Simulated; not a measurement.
# Si2Pb (built on the sites of a database entry of CaGe2): vibrational entropy S against temperature, fitted and tested on a withheld row

System: Si2Pb (built on the sites of a database entry of CaGe2), 1 Pb and 2 Si in the cell, space group R-3m. Cell as run: a = 6.006, b = 6.006, c = 6.006 Å, angles 36.2, 36.2, 36.2°, 3 atoms. From the study “Si2Pb (built on the sites of a database entry of CaGe2): phonons and vibrational spectra”.

Method: DFT PBEsol, scalar-relativistic, plane waves, PAW. Settings shared by all rows: cutoff 420 eV, 15×15×15 k-mesh, 3×3×3 q-mesh, Methfessel-Paxton occupations, smearing width 0.2 eV. The program's warnings: eigensolver not converged and phonon interpolation lacks quadrupole term. Spin-orbit coupling is left out, which can matter for the heavy elements here. A phonon run warned that its eigensolver left some bands unconverged in a pass. The starting cell was built on a prototype and not taken from a measurement, so the phase need not exist. These are harmonic frequencies at zero temperature: anharmonic shifts, linewidths and thermal expansion are left out.

Harmonic thermodynamic functions per atom, from the density of states. Interpolated from a 3×3×3 q mesh.

Results; the value marked ? is withheld:

```
temperature (K)  vibrational entropy S (J/mol-atom/K)
              0                                  0.00
             50                                  8.85
            100                                 17.81
            200                                 30.26
            300                                 39.01
            400                                     ?
            500                                 50.95
            600                                 55.35
            700                                 59.10
            800                                 62.38
            900                                 65.27
           1000                                 67.87
```

Q: Choose a law, fit it, and give the withheld vibrational entropy S (temperature = 400 K).

**Law.** At high temperature the harmonic entropy is S = 3R [ln(T/θ₀) + 1] + b/T², with kθ₀ the geometric mean of ħω, so S − 3R ln T is a straight line in 1/T² (3R = 24.943 J/(mol K), T in K). Only rows from 300 K up are used. In symbols, S − 3R ln T = c0 + c1 (10⁴/T²), with vibrational entropy S in J/mol-atom/K.

**Fit.** Least squares on 7 rows: the means are 0.0338953 for 10⁴/T² and -104.148 for S − 3R ln T; the sums about the means are Sxx = 0.00758787 and Sxy = 0.087632. So c1 = Sxy/Sxx = 11.549 and c0 = -104.148 − c1 × 0.0338953 = -104.54.

| temperature (K) | 10⁴/T² | S − 3R ln T | computed | fit | computed − fit |
| --- | --- | --- | --- | --- | --- |
| 300 | 0.11111 | -103.2617 | 39.01 | 39.015 | -0.005 |
| 500 | 0.04 | -104.0635 | 50.95 | 50.935 | 0.015 |
| 600 | 0.027778 | -104.2112 | 55.35 | 55.342 | 0.008 |
| 700 | 0.020408 | -104.3062 | 59.10 | 59.102 | -0.002 |
| 800 | 0.015625 | -104.3569 | 62.38 | 62.377 | 0.003 |
| 900 | 0.012346 | -104.4049 | 65.27 | 65.277 | -0.007 |
| 1000 | 0.01 | -104.4329 | 67.87 | 67.878 | -0.008 |

The intercept is 3R (1 − ln θ₀), so θ₀ = exp(1 − c0/3R) = 180 K, or 125 cm⁻¹.

**Prediction.** At temperature = 400 K, 10⁴/T² = 0.0625, the fit gives S − 3R ln T = -103.8182, so the law predicts 45.629 J/mol-atom/K. The computed value is 45.64 J/mol-atom/K, 0.011 above the prediction (under 0.1 % of it). The row lies between fitted rows, so this is an interpolation.

The run (DFPT phonons, PBEsol, Si2Pb, 3 atoms, k-mesh 15×15×15, cutoff 420 eV, q-mesh 3×3×3) took 33 min on 8 threads of Arm Neoverse N1, shared host.

[Logs are printed without paths, hosts, clocks, repeated set-up lines and the standing remarks that a program may print on its own settings, such as how far it seeks lower states.]

[Hosts, paths, dates, database ids (printed as entryN), source tags and the programs' standing remarks are cut or masked in the printed files.]
